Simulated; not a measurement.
# I(V) of Cr(110) / 5.5 Å vacuum / V(110), part 2 of 2

How does Cr(110) / 5.5 Å vacuum / V(110) conduct as the bias rises, and where does the voltage fall?

unnamed code; plane-wave DFT, PBE, PAW files; density and current solved under bias between two reservoirs (Landauer), atoms on ideal sites; PAW set soft_1 (the session's first sound run).

So far. Step 2 (Under bias): The biased cycles converged, and the potential of a lead differs from one period to the next by at most 59 meV, more than the few hundredths of an eV wanted.

## 4. The same junction, with changed settings: kpoints.mp_grid.shift = [0.5, 0.5, 0.0]

The run is repeated with changed settings as a check of sensitivity.

This step: plane-wave DFT, PBE, PAW files; density and current solved under bias between two reservoirs (Landauer), atoms on ideal sites; changed: kpoints.mp_grid.shift = [0.5, 0.5, 0.0]; PAW set soft_1.

File input.yaml:

```yaml
crystal:
  lattice:
    - [1.44195, -2.0392252463, 0.0]
    - [1.44195, 2.0392252463, 0.0]
    - [0.0, 0.0, 65.4890959254]
  atoms:
    - { symbol: Cr, position: [0.0, 0.0, 0.1068880231] }
    - { symbol: Cr, position: [0.5, 0.5, 0.1380264167] }
    - { symbol: Cr, position: [0.0, 0.0, 0.1691648104] }
    - { symbol: Cr, position: [0.5, 0.5, 0.200303204] }
    - { symbol: Cr, position: [0.0, 0.0, 0.2314415976] }
    - { symbol: Cr, position: [0.5, 0.5, 0.2625799912] }
    - { symbol: Cr, position: [0.0, 0.0, 0.2937183848] }
    - { symbol: Cr, position: [0.5, 0.5, 0.3248567784] }
    - { symbol: Cr, position: [0.0, 0.0, 0.355995172] }
    - { symbol: Cr, position: [0.5, 0.5, 0.3871335656] }
    - { symbol: Cr, position: [0.0, 0.0, 0.4182719593] }
    - { symbol: Cr, position: [0.5, 0.5, 0.4494103529] }
    - { symbol: V, position: [0.5, 0.5, 0.5333937996] }
    - { symbol: V, position: [0.0, 0.0, 0.5693656173] }
    - { symbol: V, position: [0.5, 0.5, 0.6053374351] }
    - { symbol: V, position: [0.0, 0.0, 0.6413092528] }
    - { symbol: V, position: [0.5, 0.5, 0.6772810705] }
    - { symbol: V, position: [0.0, 0.0, 0.7132528882] }
    - { symbol: V, position: [0.5, 0.5, 0.749224706] }
    - { symbol: V, position: [0.0, 0.0, 0.7851965237] }
    - { symbol: V, position: [0.5, 0.5, 0.8211683414] }
    - { symbol: V, position: [0.0, 0.0, 0.8571401591] }
    - { symbol: V, position: [0.5, 0.5, 0.8931119769] }
kpoints:
  mp_grid: { grid: [8, 8, 1], shift: [0.5, 0.5, 0.0] }
hamiltonian:
  xc: pbe
  pseudopotentials: { kind: paw, paw: { folder: soft_1 } }
scf:
  occupations: { method: fermi_dirac, width: 0.1 }
  max_iter: 80
output:
  current_voltage:
    leads: [[5, 7], [16, 18]]
    bias: [0.3, -0.3, 0.6, -0.6]
    kmesh: [24, 24]
    de: 0.036
    electrode_ends: [11, 12]
  write_potential: true
  write_density: true
  volumetric_format: npy
```

Started as:

```bash
dft run input.yaml --threads 4 --pin off --max-ram 15360MiB --backend cpu --events-out ev --progress --plain --runs-dir out
```

Numbers of over 12 decimals in the logs are rounded to 6 here.

The program printed:

```text
[...]
Crystal: 23 atoms, lattice volume = 385.136 Å³
Basis set: ecut = 420 eV, 7473 PW (Γ)
Bands: 187, of which v1, the nominal top of the filled ones, is band 156 counted from 1 (155 counted from 0)
Symmetry: 4 space group operations
[...]
k-points: 20 of 64
[...]
SCF iter   1: F=—  HF=-72618.324715 eV  |F-HF|=—  |Δ(HF+E_count)|=         —  Δρ=2.77e-1  dr2=3.16e4  ethr=3.10e-3  ⟨swp⟩=8.2  Hψ=16151  notcnv=0
[...]
SCF iter  20: F=-72564.785583 eV  HF=-72564.785583 eV  |F-HF|=1.94e-8  |Δ(HF+E_count)|=   8.06e-9  Δρ=1.47e-6  dr2=2.63e-8  ethr=3.22e-11  ⟨swp⟩=10.1  Hψ=18508  notcnv=0
SCF 1 converged in 20 iterations: F = -72564.785583 eV  dr2 = 2.63e-8
[...]
bias +0 V, iteration  1: dr2 1.40e-1 eV, mean Fermi level 12.2848 eV
bias +0 V, iteration  2: dr2 2.46e-3 eV, mean Fermi level 12.2872 eV
bias +0 V, iteration  3: dr2 1.11e-3 eV, mean Fermi level 12.2851 eV
bias +0 V, iteration  4: dr2 1.23e-4 eV, mean Fermi level 12.2860 eV
bias +0 V, iteration  5: dr2 2.43e-5 eV, mean Fermi level 12.2861 eV
bias +0 V, iteration  6: dr2 2.08e-6 eV, mean Fermi level 12.2863 eV
bias +0 V, iteration  7: dr2 1.32e-7 eV, mean Fermi level 12.2863 eV
bias +0 V, iteration  8: dr2 1.06e-7 eV, mean Fermi level 12.2864 eV
bias +0 V, iteration  9: dr2 2.81e-8 eV, mean Fermi level 12.2864 eV
bias +0.3 V, iteration  1: dr2 5.64e2 eV, mean Fermi level 12.3185 eV
bias +0.3 V, iteration  2: dr2 7.43e1 eV, mean Fermi level 12.3042 eV
bias +0.3 V, iteration  3: dr2 1.63e1 eV, mean Fermi level 12.2881 eV
bias +0.3 V, iteration  4: dr2 7.40e-1 eV, mean Fermi level 12.2891 eV
bias +0.3 V, iteration  5: dr2 1.49e-2 eV, mean Fermi level 12.2884 eV
bias +0.3 V, iteration  6: dr2 3.86e-5 eV, mean Fermi level 12.2883 eV
bias +0.3 V, iteration  7: dr2 7.81e-5 eV, mean Fermi level 12.2883 eV
bias +0.3 V, iteration  8: dr2 3.48e-5 eV, mean Fermi level 12.2883 eV
bias +0.3 V, iteration  9: dr2 1.67e-6 eV, mean Fermi level 12.2883 eV
bias +0.3 V, iteration 10: dr2 8.50e-8 eV, mean Fermi level 12.2883 eV
bias -0.3 V, iteration  1: dr2 3.31e-1 eV, mean Fermi level 12.2843 eV
bias -0.3 V, iteration  2: dr2 4.58e-2 eV, mean Fermi level 12.2844 eV
bias -0.3 V, iteration  3: dr2 1.15e-3 eV, mean Fermi level 12.2840 eV
bias -0.3 V, iteration  4: dr2 1.85e-4 eV, mean Fermi level 12.2843 eV
bias -0.3 V, iteration  5: dr2 1.24e-5 eV, mean Fermi level 12.2842 eV
bias -0.3 V, iteration  6: dr2 6.13e-6 eV, mean Fermi level 12.2843 eV
bias -0.3 V, iteration  7: dr2 4.31e-7 eV, mean Fermi level 12.2843 eV
bias -0.3 V, iteration  8: dr2 1.04e-7 eV, mean Fermi level 12.2843 eV
bias -0.3 V, iteration  9: dr2 8.53e-8 eV, mean Fermi level 12.2843 eV
bias +0.6 V, iteration  1: dr2 1.59e0 eV, mean Fermi level 12.2907 eV
bias +0.6 V, iteration  2: dr2 5.16e-2 eV, mean Fermi level 12.2912 eV
bias +0.6 V, iteration  3: dr2 1.42e-2 eV, mean Fermi level 12.2894 eV
bias +0.6 V, iteration  4: dr2 1.13e-3 eV, mean Fermi level 12.2900 eV
bias +0.6 V, iteration  5: dr2 2.26e-4 eV, mean Fermi level 12.2902 eV
bias +0.6 V, iteration  6: dr2 1.94e-5 eV, mean Fermi level 12.2902 eV
bias +0.6 V, iteration  7: dr2 3.19e-5 eV, mean Fermi level 12.2902 eV
bias +0.6 V, iteration  8: dr2 2.24e-6 eV, mean Fermi level 12.2903 eV
bias +0.6 V, iteration  9: dr2 1.68e-6 eV, mean Fermi level 12.2903 eV
bias +0.6 V, iteration 10: dr2 8.26e-7 eV, mean Fermi level 12.2903 eV
bias +0.6 V, iteration 11: dr2 6.45e-8 eV, mean Fermi level 12.2903 eV
bias -0.6 V, iteration  1: dr2 2.35e0 eV, mean Fermi level 12.2834 eV
bias -0.6 V, iteration  2: dr2 9.13e-1 eV, mean Fermi level 12.2834 eV
bias -0.6 V, iteration  3: dr2 1.46e-1 eV, mean Fermi level 12.2826 eV
bias -0.6 V, iteration  4: dr2 2.74e-2 eV, mean Fermi level 12.2829 eV
bias -0.6 V, iteration  5: dr2 4.74e-3 eV, mean Fermi level 12.2830 eV
bias -0.6 V, iteration  6: dr2 4.73e-5 eV, mean Fermi level 12.2831 eV
bias -0.6 V, iteration  7: dr2 1.98e-5 eV, mean Fermi level 12.2831 eV
bias -0.6 V, iteration  8: dr2 6.70e-6 eV, mean Fermi level 12.2831 eV
bias -0.6 V, iteration  9: dr2 1.82e-6 eV, mean Fermi level 12.2831 eV
bias -0.6 V, iteration 10: dr2 2.91e-7 eV, mean Fermi level 12.2831 eV
bias -0.6 V, iteration 11: dr2 4.33e-8 eV, mean Fermi level 12.2831 eV
transmission: 523 of 5181 steps passed
transmission: 1043 of 5181 steps passed
[...]
transmission: 5181 of 5181 steps passed
[...]
SCF converged after 20 iterations
Free energy (F): -72564.785583 eV
[...]
Internal energy: -72563.782020 eV  (E = F + TS)
E sigma→0 (E₀):  -72564.283801 eV
Entropy (-TS):   -1.003563 eV (-43.633 meV/atom)
Fermi energy:    12.283940 eV
[...]
--- Band table (eV; the first three rows and the last of 20) ---
  k-point 0: bands = [... 152 lower, 11.8121, 11.8286, 11.8303, 11.9118, 11.9372, 11.9765, 12.0308, 12.0798, ... 58 higher]
  k-point 1: bands = [... 152 lower, 11.6661, 11.7685, 11.7730, 11.8689, 11.8895, 11.9590, 12.1048, 12.1610, ... 58 higher]
  k-point 2: bands = [... 152 lower, 11.9856, 12.1020, 12.1737, 12.2768, 12.3639, 12.4306, 12.5092, 12.5376, ... 58 higher]
  k-point 19: bands = [... 152 lower, 12.9648, 12.9937, 13.0416, 13.1082, 13.2461, 13.2493, 13.2788, 13.3016, ... 58 higher]
--- Current–voltage curve ---
[...]
electrodes : end at 29.43 and 34.93 Å
  density    : 407 bands, filled at a thermal energy of 1.000e-1 eV; current at 300 K
[...]
-0.3    -2.1914e-6          -2.1625e-6           -2.1626e-6       1.9255e-7     -0.279          -9.40e-4           26.9   9
[...]
-0.6    -4.3708e-6          -4.1245e-6           -4.3680e-6       2.9382e-7     -0.555          -2.02e-3           28.5   11
  At 0 V the conductance is 5.8749e-6 S, 9.9897e13 S/m².
```

The job ended after 30 min (4 threads of Arm Neoverse V2, shared host; peak memory 5.1 GiB; 1.8 h of CPU time).

This step gave:

| Item | Value |
| --- | --- |
| free energy | -72564.7856 eV |
| energy at zero smearing | -72564.2838 eV |
| Fermi energy | 12.28 eV |
| conductance at 0 V | 9.99e13 S/m² |
| conductance at 0 V per cell | 0.07582 G₀ |
| current at 0.3 V | 1.10e-6 A |
| voltage drop at 0.3 V | 0.2906 V |
| current at -0.3 V | -2.19e-6 A |
| voltage drop at -0.3 V | -0.2787 V |
| current at 0.6 V | 8.10e-7 A |
| voltage drop at 0.6 V | 0.5864 V |
| current at -0.6 V | -4.37e-6 A |
| voltage drop at -0.6 V | -0.5548 V |
| I/V at the lowest positive bias, per cell | 0.04745 G₀ |

Cell area 5.881 Å². Current through one cell, I against bias:

| bias (V) | current through one cell, I (μA) |
| --- | --- |
| -0.600 | -4.37 |
| -0.300 | -2.19 |
| 0.000 | 0 |
| 0.300 | 1.10 |
| 0.600 | 0.810 |

Curves for up to five of the biases; the window between the two Fermi levels is ±V/2. The transmission per spin, zone mean by energy, zero at the mean Fermi level; read off at these points:

| energy (eV) | 0 V | 0.3 V | -0.3 V | 0.6 V | -0.6 V |
| --- | --- | --- | --- | --- | --- |
| -0.576 | - | - | - | 0.0610 | 0.0383 |
| -0.504 | - | - | - | 0.0523 | 0.0753 |
| -0.468 | - | - | - | 0.0509 | 0.0775 |
| -0.396 | - | 0.0368 | 0.0778 | 0.0375 | 0.0809 |
| -0.360 | - | 0.0409 | 0.0849 | 0.0339 | 0.0788 |
| -0.288 | 0.0540 | 0.0410 | 0.0957 | 0.0122 | 0.0809 |
| -0.216 | 0.0821 | 0.0353 | 0.0892 | 0.0172 | 0.107 |
| -0.180 | 0.0918 | 0.0291 | 0.0945 | 0.0200 | 0.114 |
| -0.144 | 0.0951 | 0.0328 | 0.0980 | 0.0147 | 0.120 |
| -0.108 | 0.0862 | 0.0679 | 0.0994 | 0.0121 | 0.108 |
| -0.072 | 0.0806 | 0.0618 | 0.115 | 0.00910 | 0.107 |
| 0.000 | 0.0730 | 0.0581 | 0.106 | 0.00680 | 0.113 |
| 0.072 | 0.0733 | 0.0370 | 0.0833 | 0.0382 | 0.116 |
| 0.108 | 0.0687 | 0.0336 | 0.0773 | 0.0358 | 0.0995 |
| 0.180 | 0.0364 | 0.0302 | 0.0587 | 0.0127 | 0.0716 |
| 0.216 | 0.0312 | 0.0261 | 0.0463 | 0.0104 | 0.0658 |
| 0.288 | 0.0240 | 0.0238 | 0.0336 | 0.00521 | 0.0469 |
| 0.360 | - | 0.0114 | 0.0285 | 0.00487 | 0.0346 |
| 0.396 | - | 0.00806 | 0.0277 | 0.00425 | 0.0297 |
| 0.468 | - | - | - | 0.00352 | 0.0205 |
| 0.504 | - | - | - | 0.00750 | 0.0178 |
| 0.576 | - | - | - | 0.0143 | 0.0127 |

The open channels of the leads at 0 V, zone mean by energy, zero at the Fermi level:

| energy (eV) | channels left | channels right |
| --- | --- | --- |
| -0.288 | 0.799 | 1.35 |
| -0.252 | 0.840 | 1.38 |
| -0.216 | 0.806 | 1.44 |
| -0.180 | 0.785 | 1.42 |
| -0.144 | 0.792 | 1.38 |
| -0.108 | 0.792 | 1.33 |
| -0.072 | 0.806 | 1.24 |
| -0.036 | 0.840 | 1.21 |
| 0.000 | 0.854 | 1.18 |
| 0.036 | 0.872 | 1.19 |
| 0.072 | 0.889 | 1.10 |
| 0.108 | 0.969 | 1.06 |
| 0.144 | 1.01 | 1.05 |
| 0.180 | 1.02 | 1.06 |
| 0.216 | 1.06 | 1.06 |
| 0.252 | 1.08 | 1.05 |
| 0.288 | 1.14 | 0.976 |

Hartree potential energy less that at 0 V, planar mean against z:

| z (Å) | 0.3 V (eV) | -0.3 V (eV) | 0.6 V (eV) | -0.6 V (eV) |
| --- | --- | --- | --- | --- |
| 0.0 | -0.00139 | 9.8e-4 | -0.00156 | 0.00387 |
| 2.5 | 0.0742 | -0.0746 | 0.149 | -0.147 |
| 5.0 | 0.143 | -0.144 | 0.288 | -0.287 |
| 7.5 | 0.152 | -0.152 | 0.304 | -0.303 |
| 10.0 | 0.152 | -0.152 | 0.304 | -0.303 |
| 12.5 | 0.151 | -0.151 | 0.303 | -0.300 |
| 15.0 | 0.151 | -0.149 | 0.303 | -0.296 |
| 17.5 | 0.150 | -0.146 | 0.301 | -0.290 |
| 20.0 | 0.148 | -0.141 | 0.299 | -0.281 |
| 22.5 | 0.147 | -0.139 | 0.297 | -0.276 |
| 25.0 | 0.142 | -0.136 | 0.290 | -0.275 |
| 27.5 | 0.134 | -0.125 | 0.281 | -0.256 |
| 30.0 | 0.147 | -0.141 | 0.288 | -0.279 |
| 32.5 | 0.00503 | -0.0280 | -0.00938 | -0.0675 |
| 35.0 | -0.146 | 0.134 | -0.290 | 0.273 |
| 37.5 | -0.142 | 0.138 | -0.287 | 0.276 |
| 40.0 | -0.145 | 0.138 | -0.289 | 0.276 |
| 42.5 | -0.144 | 0.140 | -0.290 | 0.277 |
| 45.0 | -0.145 | 0.141 | -0.290 | 0.279 |
| 47.5 | -0.146 | 0.144 | -0.293 | 0.288 |
| 50.0 | -0.147 | 0.146 | -0.295 | 0.293 |
| 52.5 | -0.148 | 0.148 | -0.296 | 0.296 |
| 55.0 | -0.148 | 0.148 | -0.296 | 0.297 |
| 57.5 | -0.148 | 0.148 | -0.297 | 0.298 |
| 60.0 | -0.151 | 0.150 | -0.301 | 0.302 |
| 62.5 | -0.0915 | 0.0913 | -0.182 | 0.184 |
| 65.0 | -0.0162 | 0.0158 | -0.0311 | 0.0335 |

With the changed settings the conductance at 0 V moves by 4.5 % from the earlier run's 9.6e13 S/m².

## 5. Results

| Item | Value |
| --- | --- |
| conductance at 0 V | 9.6e13 S/m² |
| current density at -0.6 V | -7.20e13 A/m² |
| current density at -0.3 V | -3.45e13 A/m² |
| current density at 0.3 V | 1.61e13 A/m² |
| current density at 0.6 V | 1.05e13 A/m² |
| voltage drop at 0.6 V | 0.585 V |

In words: The junction passes 1.0e13 A/m² at 0.6 V and has a conductance of 9.6e13 S/m² at 0 V. With 0.073 G0 per surface cell the junction lies between tunnelling and contact. 97.6 % of the bias falls between the cuts in the two leads at 0.6 V, the rest at the reservoirs. From 0.3 to 0.6 V in size, I/V changes by a factor of 0.33 on the positive branch (sublinear) and 1.0 on the negative one (near linear). The current falls between 0.3 and 0.6 V, a negative differential conductance; with so few voltages its onset is rough. The conductance at 0 V is 1.8 times I/V at 0.3 V: the 0 V transmission averaged over ±0.15 eV is 0.071; the step from there to 0.041 is the change of the transmission under bias. At ±0.6 V the current is 6.9 times larger when the upper lead has the higher Fermi level, and the half mesh gives the same sense (7.0). The leads' potential fails to repeat by up to 59 meV, more than the few hundredths of an eV wanted. On every other k-point the current differs by up to 28 % (at 0.3 V), so the mesh isn't converged. The runs have no spin polarisation, although Cr can order magnetically, which would change the channels. V(110) is compressed by 4.7 % in plane to fit Cr(110), at its own atomic volume.

[Logs are printed without paths, hosts, clocks, repeated set-up lines and the standing remarks that a program may print on its own settings, such as how far it seeks lower states.]

[Hosts, paths, dates, database ids (printed as entryN), source tags and the programs' standing remarks are cut or masked in the printed files.]
